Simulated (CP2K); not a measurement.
# Near-edge X-ray absorption of piperidine by TDDFT

Aim: the absorption lines of gas-phase piperidine (N K edge), atom by atom, and how they depend on functional, basis and the core-level correction.

Main program and level: CP2K 2026.2; linear-response TDDFT with core-valence separation, all-electron GAPW.

### Step 1. The structure

Bond lengths: C1–C2 1.531 Å, C2–C3 1.530 Å, C3–N4 1.461 Å, N4–C5 1.468 Å, C1–C6 1.523 Å, C5–C6 1.532 Å, C1–H7 1.097 Å, C1–H8 1.096 Å, C2–H9 1.097 Å, C2–H10 1.097 Å, C3–H11 1.097 Å, C3–H12 1.096 Å, N4–H13 1.020 Å, C5–H14 1.097 Å. Angles: C1–C2–C3 112.9°, C1–C2–H9 109.6°, C1–C2–H10 108.8°, C3–C2–H9 108.7°, C3–C2–H10 110.1°, H9–C2–H10 106.4°, C2–C1–C6 111.3°, C2–C1–H7 109.2°, C2–C1–H8 110.1°, C6–C1–H7 109.1°, C6–C1–H8 110.5°, H7–C1–H8 106.5°, C2–C3–N4 111.4°, C2–C3–H11 110.6°.

### Step 2. Relaxing the start structure

The start structure is a rough guess, built from the bonding pattern.

Input file run.inp:

```
&GLOBAL
  PROJECT mol
  RUN_TYPE GEO_OPT
  PRINT_LEVEL LOW
  PREFERRED_DIAG_LIBRARY SCALAPACK
&END GLOBAL
&MOTION
  &GEO_OPT
    OPTIMIZER BFGS
    MAX_ITER 60
    MAX_FORCE 6.0E-4
    MAX_DR 6.0E-3
    RMS_DR 3.0E-3
  &END GEO_OPT
&END MOTION
&FORCE_EVAL
  &DFT
    BASIS_SET_FILE_NAME BASIS_MOLOPT_UZH
    POTENTIAL_FILE_NAME POTENTIAL_UZH
    CHARGE 0
    &MGRID
      CUTOFF 320
      REL_CUTOFF 40
    &END MGRID
    &SCF
      EPS_SCF 1.0E-6
      MAX_SCF 60
    &END SCF
    &XC
      &XC_FUNCTIONAL PBE
      &END XC_FUNCTIONAL
    &END XC
  &END DFT
  &SUBSYS
    &CELL
      ABC 12 12 12
      PERIODIC XYZ
    &END CELL
    &TOPOLOGY
      &CENTER_COORDINATES
      &END CENTER_COORDINATES
    &END TOPOLOGY
    &COORD
      C     0.271700   -1.227200    0.449400
      C    -1.165500   -0.810700    0.125600
      C    -1.254800    0.577000   -0.512700
      N    -0.352900    1.523000    0.140100
      C     1.053700    1.126700    0.001800
      C     1.280200   -0.360100   -0.292100
      H     0.440300   -1.129900    1.529400
      H     0.421200   -2.284600    0.204600
      H    -1.616000   -1.541700   -0.556500
      H    -1.759300   -0.840400    1.047600
      H    -1.029600    0.524700   -1.585200
      H    -2.283600    0.946000   -0.435700
      H    -0.586600    1.561300    1.132700
      H     1.577400    1.398200    0.926400
      H     1.514400    1.721400   -0.795300
      H     1.188700   -0.541500   -1.370600
      H     2.300700   -0.642300   -0.009600
    &END COORD
    &KIND C
      BASIS_SET TZV2P-MOLOPT-PBE-GTH-q4
      POTENTIAL GTH-PBE-q4
    &END KIND
    &KIND N
      BASIS_SET TZV2P-MOLOPT-PBE-GTH-q5
      POTENTIAL GTH-PBE-q5
    &END KIND
    &KIND H
      BASIS_SET TZV2P-MOLOPT-PBE-GTH-q1
      POTENTIAL GTH-PBE-q1
    &END KIND
  &END SUBSYS
&END FORCE_EVAL
```

Run with:

```console
$ OMP_NUM_THREADS=2 cp2k.psmp -i run.inp -o run.out
```

Numbers of over 12 decimals in the logs are rounded to 6 here.

Log:

```text
 [... set-up and first SCF ...]
    13 DIIS/Diag.  0.70E-06    1.7     0.00000064       -44.9232735667 -1.80E-11
  *** SCF run converged in    13 steps ***
  Electronic density on regular grids:        -36.0000000000       -0.0000000000
  Core density on regular grids:               35.9999999974       -0.0000000026
  Total charge density on r-space grids:       -0.0000000026
  Total charge density g-space grids:          -0.0000000026
  Overlap energy of the core charge distribution:               2.80997e-06
[...]
Total charge density on r-space grids:       -0.0000000024
  Total charge density g-space grids:          -0.0000000024
  Overlap energy of the core charge distribution:               2.51538e-06
  Self energy of the core charge distribution:               -106.975429
  Core Hamiltonian energy:                                     33.825548
  Hartree energy:                                              43.502927
  Exchange-correlation energy:                                -15.278829
  Total energy:                                               -44.925781
 ENERGY| Total FORCE_EVAL ( QS ) energy [hartree]            -44.925781
```

Wall time 10 min (2 threads of Intel Xeon 6975P-C (Granite Rapids), shared host); peak memory 0.99 GiB; 17 min of CPU time.

The optimisation converged. Bond lengths (Å): C1–C2 1.543, C1–C6 1.532, C2–C3 1.553, C3–N4 1.468, N4–C5 1.478, C5–C6 1.552, C–H 1.099 to 1.103, N–H 1.021.

### Step 3. N K edge, PBEh(45%), aug-cc-pVDZ

One atom of each bonding pattern is excited: N4 (bonded to 2 C and H).

Input file run.inp:

```
&GLOBAL
  PROJECT mol
  RUN_TYPE ENERGY
  PRINT_LEVEL LOW
  PREFERRED_DIAG_LIBRARY SCALAPACK
&END GLOBAL
&FORCE_EVAL
  &DFT
    BASIS_SET_FILE_NAME EMSL_BASIS_SETS
    POTENTIAL_FILE_NAME POTENTIAL
    AUTO_BASIS RI_XAS MEDIUM
    CHARGE 0
    &MGRID
      CUTOFF 300
      REL_CUTOFF 50
      NGRIDS 5
    &END MGRID
    &QS
      METHOD GAPW
    &END QS
    &POISSON
      PERIODIC NONE
      PSOLVER WAVELET
    &END POISSON
    &SCF
      SCF_GUESS ATOMIC
      EPS_SCF 1.0E-07
      MAX_SCF 60
    &END SCF
    &XC
      &XC_FUNCTIONAL
        &HYB_GGA_XC_PBEH
          _BETA 0.45
        &END HYB_GGA_XC_PBEH
      &END XC_FUNCTIONAL
      &HF
        FRACTION 0.45
        &MEMORY
          MAX_MEMORY 6000
        &END MEMORY
      &END HF
    &END XC
    &XAS_TDP
      &DONOR_STATES
        DEFINE_EXCITED BY_INDEX
        ATOM_LIST 4
        STATE_TYPES 1s
        N_SEARCH 6
        LOCALIZE
      &END DONOR_STATES
      TAMM_DANCOFF T
      N_EXCITED 30
      GRID N 150 200
      &KERNEL
        RI_REGION 3
        &XC_FUNCTIONAL
          &HYB_GGA_XC_PBEH
            _BETA 0.45
          &END HYB_GGA_XC_PBEH
        &END XC_FUNCTIONAL
        &EXACT_EXCHANGE
          FRACTION 0.45
        &END EXACT_EXCHANGE
      &END KERNEL
    &END XAS_TDP
    &LOCALIZE
    &END LOCALIZE
  &END DFT
  &SUBSYS
    &CELL
      ABC 13 13 13
      PERIODIC NONE
    &END CELL
    &TOPOLOGY
      &CENTER_COORDINATES
      &END CENTER_COORDINATES
    &END TOPOLOGY
    &COORD
      C     0.267795   -1.163185    0.568747
      C    -1.153759   -0.894380    0.033081
      C    -1.290758    0.571399   -0.460341
      N    -0.357934    1.504376    0.183519
      C     1.048678    1.147291   -0.093900
      C     1.300043   -0.376506   -0.245307
      H     0.334121   -0.854880    1.625070
      H     0.487072   -2.239747    0.553578
      H    -1.379938   -1.583974   -0.795619
      H    -1.893941   -1.102456    0.820151
      H    -1.098813    0.624934   -1.543496
      H    -2.315990    0.938562   -0.312163
      H    -0.518230    1.496365    1.192099
      H     1.658956    1.554753    0.724670
      H     1.367158    1.668620   -1.011851
      H     1.220061   -0.668980   -1.304273
      H     2.325480   -0.622193    0.066036
    &END COORD
    &KIND C
      BASIS_SET aug-cc-pVDZ
      POTENTIAL ALL
    &END KIND
    &KIND N
      BASIS_SET aug-cc-pVDZ
      POTENTIAL ALL
    &END KIND
    &KIND H
      BASIS_SET aug-cc-pVDZ
      POTENTIAL ALL
    &END KIND
  &END SUBSYS
&END FORCE_EVAL
```

Log:

```text
[banner, memory and clock lines left out]
 [... set-up lines ...]
 [... banner ...]
 TOTAL NUMBERS AND MAXIMUM NUMBERS
  Total number of            - Atomic kinds:                                   3
                             - Atoms:                                         17
                             - Shell sets:                                   103
                             - Shells:                                       109
                             - Primitive Cartesian functions:                179
                             - Cartesian basis functions:                    249
                             - Spherical basis functions:                    237
  Maximum angular momentum of the orbital basis functions:                     2
 SCF PARAMETERS         Density guess:                                    ATOMIC
                        max_scf:                                              60
                        max_scf_history:                                       0
                        max_diis:                                              4
                        eps_scf:                                        1.00E-07
                        eps_scf_history:                                0.00E+00
                        eps_diis:                                       1.00E-01
                        eps_eigval:                                     1.00E-05
                        level_shift [a.u.]:                             0.000000
                        Mixing method:                           DIRECT_P_MIXING
                        No outer SCF
 Extrapolation method: initial_guess
 Number of electrons:                                                         48
 Number of occupied orbitals:                                                 24
 Number of molecular orbitals:                                                24
 Number of orbital functions:                                                237
 Number of independent orbital functions:                                    237
 SCF WAVEFUNCTION OPTIMIZATION
  Step     Update method      Time    Convergence         Total energy    Change
     1 P_Mix/Diag. 0.40E+00   27.0     0.61769042      -253.5554192927 -2.54E+02
     2 P_Mix/Diag. 0.40E+00    5.3     0.27574140      -252.5195692835  1.04E+00
     3 P_Mix/Diag. 0.40E+00    5.3     0.17609843      -252.0713107215  4.48E-01
     4 P_Mix/Diag. 0.40E+00    4.4     0.11456248      -251.8686249326  2.03E-01
     5 P_Mix/Diag. 0.40E+00    3.8     0.07431325      -251.7716050097  9.70E-02
     6 DIIS/Diag.  0.36E-02    4.6     0.05557614      -251.7225000333  4.91E-02
     7 DIIS/Diag.  0.40E-03    4.7     0.00225778      -251.6623318181  6.02E-02
     8 DIIS/Diag.  0.12E-03    4.5     0.00043107      -251.6623328488 -1.03E-06
     9 DIIS/Diag.  0.12E-03    4.6     0.00025316      -251.6623328912 -4.24E-08
    10 DIIS/Diag.  0.52E-04    5.2     0.00012192      -251.6623329213 -3.01E-08
    11 DIIS/Diag.  0.10E-04    4.8     0.00001086      -251.6623329379 -1.66E-08
    12 DIIS/Diag.  0.31E-05    5.1     0.00000148      -251.6623329381 -1.80E-10
    13 DIIS/Diag.  0.79E-06    5.1     0.00000081      -251.6623329381 -1.74E-11
    14 DIIS/Diag.  0.37E-06    4.8     0.00000039      -251.6623329381 -1.39E-12
    15 DIIS/Diag.  0.13E-06    4.8     0.00000007      -251.6623329381 -5.68E-14
  *** SCF run converged in    15 steps ***
  Electronic density on regular grids:        -36.7290977673       11.2709022327
  Core density on regular grids:               48.0000000000       -0.0000000000
  Hard and soft densities (Lebedev):         -255.3035881756     -244.0326856382
  Total Rho_soft + Rho1_hard - Rho1_soft      -48.0000003047
  Total charge density (r-space):              -0.0000003047
  Total Rho_soft + Rho0_soft (g-space):        -0.0000003847
  Overlap energy of the core charge distribution:               6.99905e-06
  Self energy of the core charge distribution:               -208.878523
  Core Hamiltonian energy:                                    -38.481500
  Hartree energy:                                              82.041626
  Exchange-correlation energy:                                 -9.305600
  Hartree-Fock Exchange energy:                               -16.411240
  GAPW| Exc from hard and soft atomic rho1:                   -12.220741
  GAPW| local Eh = 1 center integrals:                        -48.406361
  Total energy:                                              -251.662333
  !===========================================================================!
  !                              XAS TDP                                      !
  !    Starting TDDFPT driven X-rays absorption spectroscopy calculations     !
  !===========================================================================!
  # Create and initialize the XAS_TDP environment
 LOCALIZE| The spread relative to a set of orbitals is computed
 LOCALIZE| Orbitals to be localized: Those with index between          1 and        6
 LOCALIZE| Spread defined by the Berry phase operator
 LOCALIZE| Optimal unitary transformation generated by Jacobi algorithm
  XAS_TDP| Reference calculation: Restricted Closed-Shell Kohn-Sham
  XAS_TDP| Tamm-Dancoff Approximation (TDA): On
  XAS_TDP| Transition Dipole Representation: VELOCITY
  XAS_TDP| EPS_PGF_XAS: 1.0E-05 (= EPS_PGF_ORB)
  XAS_TDP| EPS_FILTER: 1.0E-10
  XAS_TDP| Radial Grid(s) Info: Kind,  na,  nr
                                   N, 150, 200
  XAS_TDP| RI Region's Radius:  3.00 Ang
  XAS_TDP| XC Kernel Functional(s) used for the kernel:
 [... set-up lines ...]
  XAS_TDP| Exact Exchange Kernel: Yes
  EXACT_EXCHANGE| Scale: 0.450
  EXACT_EXCHANGE| Potential : Coulomb
  EXACT_EXCHANGE| EPS_SCREENING: 1.0E-08
  XAS_TDP| Overlap matrix occupation:  1.00
  # Localizing core orbitals for better identification
    Spread Functional     sum_in -w_i ln(|z_in|^2)    sum_in w_i(1-|z_in|^2)
                          sum_in w_i(1-|z_in|^2)/n
    Initial Spread (Berry) :                 0.9273583236        0.9246891780
                                             0.1541148630
    Localization by iterative Jacobi rotation
    Localization  for spin   1 converged in      3 iterations
    Spread Functional     sum_in -w_i ln(|z_in|^2)    sum_in w_i(1-|z_in|^2)
                          sum_in w_i(1-|z_in|^2)/n
    Total Spread (Berry) :                   0.5628996962        0.5623174670
                                             0.0937195778
  # Diagonalize localized MOs wrt the KS matrix in the subspace of each excited
    atom for better donor state identification.
  # Assign the relevant subset of the    6  lowest energy MOs to excited atoms
                    Associated    Associated        Distance to   MO spread (Ang^2)
  Spin  MO index    atom index     atom kind    MO center (Ang)   -w_i ln(|z_ij|^2)
     1         1             4             N          1.432E-04           1.985E-02
  # Integrating the xc kernel on the atomic grids ...
      Excited atom, natoms in RI_REGION:
                 4                   12
  # Computing the RI 3-center Coulomb integrals ...
  # Computing the RI 3-center Exchange integrals for batch    1(/   1) of 1 atoms of kind: N
  # Start of calculations for donor state of type 1s for atom   4 of kind N
    The following localized MO(s) have been associated with the donor state(s)
    based on the overlap with the components of a minimal STO basis:
                                             Spin   MO index     overlap(sum)
                                                1          1          0.99459
    The next best overlap for spin 1 is 0.00000 for MO with index    1
    Mulliken population analysis retricted to the associated MO(s) yields:
                                                  Spin  MO index     charge
                                                     1         1      0.995
    Calculations done:
    First singlet XAS excitation energy (eV):                397.624076
  !===========================================================================!
  !     End of TDDFPT driven X-rays absorption spectroscopy calculations      !
  !===========================================================================!
 ENERGY| Total FORCE_EVAL ( QS ) energy [hartree]           -251.662333
```

The job ended after 1.7 min (2 threads; peak memory 2.8 GiB; 3.1 min of CPU time).

237 basis functions. The leading line of an atom is its first one with 35 % of the strongest within 2.5 eV of its lowest line over the strength cut. The first lines with a strength over 0.0015, states within 0.01 eV together:

| atom | energy (eV) | states | strength, one atom |
| --- | --- | --- | --- |
| N4 (bonded to 2 C and H) | 397.62 | 1 | 0.0120 |
|  | 399.10 | 1 | 0.0034 |
|  | 399.33 | 1 | 0.0017 |
|  | 399.65 | 1 | 0.0066 |
|  | 399.71 | 1 | 0.0044 |
|  | 400.34 | 1 | 0.0106 |
|  | 400.44 | 1 | 0.0036 |

On this uncorrected scale the thresholds (GW2X ionisation energy less its shift, from the run below) lie at N4 399.9 eV; lines above them are discretised continuum.

Broadened with Gaussians of full width 0.5 eV, alike atoms added (oscillator strength per eV; rows of zeros left out):

| E (eV) | sum |
| --- | --- |
| 397.25 | 0.005 |
| 397.50 | 0.019 |
| 397.75 | 0.019 |
| 398.00 | 0.005 |
| 398.50 | 0.001 |
| 398.75 | 0.004 |
| 399.00 | 0.010 |
| 399.25 | 0.012 |
| 399.50 | 0.019 |
| 399.75 | 0.023 |
| 400.00 | 0.015 |
| 400.25 | 0.029 |
| 400.50 | 0.055 |
| 400.75 | 0.066 |
| 401.00 | 0.041 |
| 401.25 | 0.025 |
| 401.50 | 0.026 |
| 401.75 | 0.021 |
| 402.00 | 0.017 |
| 402.25 | 0.020 |
| 402.50 | 0.015 |
| 402.75 | 0.007 |
| 403.00 | 0.006 |

### Step 4. GW2X correction, N K edge

Changed: GW2X switched on. The orbitals of the earlier run with this functional and basis are copied in, so most of the SCF is skipped.

run.inp: that of step 3 with these lines changed.

```diff
@@ -25,3 +25,3 @@
     &SCF
-      SCF_GUESS ATOMIC
+      SCF_GUESS RESTART
       EPS_SCF 1.0E-07
@@ -64,2 +64,4 @@
       &END KERNEL
+      &GW2X
+      &END GW2X
     &END XAS_TDP
```

Log:

```text
 [... SCF ...]
 Total energy:                                              -251.662333
 [...]
  # Start of calculations for donor state of type 1s for atom   4 of kind N
    The following localized MO(s) have been associated with the donor state(s)
    based on the overlap with the components of a minimal STO basis:
                                             Spin   MO index     overlap(sum)
                                                1          1          0.99459
    The next best overlap for spin 1 is 0.00000 for MO with index    1
    Mulliken population analysis retricted to the associated MO(s) yields:
                                                  Spin  MO index     charge
                                                     1         1      0.995
    - GW2X correction for donor MO with spin  1 and MO index    1:
                             iteration                convergence (eV)
                                     1                       14.675998
                                     2                        2.966377
                                     3                        0.048288
                                     4                        0.000011
      Final GW2X shift for this donor MO (eV):   5.076356
    Calculations done:
    First singlet XAS excitation energy (eV):                402.700436
    Ionization potentials for XPS (GW2X):                    404.937584
  !===========================================================================!
  !     End of TDDFPT driven X-rays absorption spectroscopy calculations      !
  !===========================================================================!
 ENERGY| Total FORCE_EVAL ( QS ) energy [hartree]           -250.194174
```

It took 47 s on 2 threads; peak memory 3 GiB.

The closing ENERGY line (-250.194 Ha) differs from the SCF total energy (-251.662 Ha); it is printed after the GW2X step and isn't used here.

Against PBEh(45%) in aug-cc-pVDZ, the leading line moves by +5.08 eV, to 402.70 eV.

| atom | GW2X shift (eV) | core ionisation energy (eV) | leading line (eV) | term value (eV) |
| --- | --- | --- | --- | --- |
| N4 | 5.08 | 404.94 | 402.70 | 2.24 |

### Step 5. Another functional, N K edge

Changed: functional from PBEh(45%) to PBEh(60%).

run.inp: that of step 3 with these lines changed.

```diff
@@ -32,3 +32,3 @@
         &HYB_GGA_XC_PBEH
-          _BETA 0.45
+          _BETA 0.60
         &END HYB_GGA_XC_PBEH
@@ -36,3 +36,3 @@
       &HF
-        FRACTION 0.45
+        FRACTION 0.6
         &MEMORY
@@ -57,3 +57,3 @@
           &HYB_GGA_XC_PBEH
-            _BETA 0.45
+            _BETA 0.60
           &END HYB_GGA_XC_PBEH
@@ -61,3 +61,3 @@
         &EXACT_EXCHANGE
-          FRACTION 0.45
+          FRACTION 0.6
         &END EXACT_EXCHANGE
```

Log:

```text
 [... SCF ...]
 Total energy:                                              -251.695656
 [...]
  # Start of calculations for donor state of type 1s for atom   4 of kind N
    The following localized MO(s) have been associated with the donor state(s)
    based on the overlap with the components of a minimal STO basis:
                                             Spin   MO index     overlap(sum)
                                                1          1          0.99541
    The next best overlap for spin 1 is 0.00000 for MO with index    1
    Mulliken population analysis retricted to the associated MO(s) yields:
                                                  Spin  MO index     charge
                                                     1         1      0.996
    Calculations done:
    First singlet XAS excitation energy (eV):                403.140434
  !===========================================================================!
  !     End of TDDFPT driven X-rays absorption spectroscopy calculations      !
  !===========================================================================!
 ENERGY| Total FORCE_EVAL ( QS ) energy [hartree]           -251.695656
```

The job ended after 100 s (2 threads; peak memory 2.8 GiB; 3 min of CPU time).

Against PBEh(45%) in aug-cc-pVDZ, the leading line moves by +5.52 eV, to 403.14 eV; the strength of N4's goes from 0.0120 to 0.0211. The next line of N4 over the strength cut lies 1.88 eV higher, against 1.48.

[end of part 1 of 2]

[Banner, clock and machine lines of the logs are left out without a mark of their own.]

[Logs are printed without paths, hosts, clocks, repeated set-up lines and the standing remarks that a program may print on its own settings, such as how far it seeks lower states.]

[Hosts, paths, dates, database ids (printed as entryN), source tags and the programs' standing remarks are cut or masked in the printed files.]
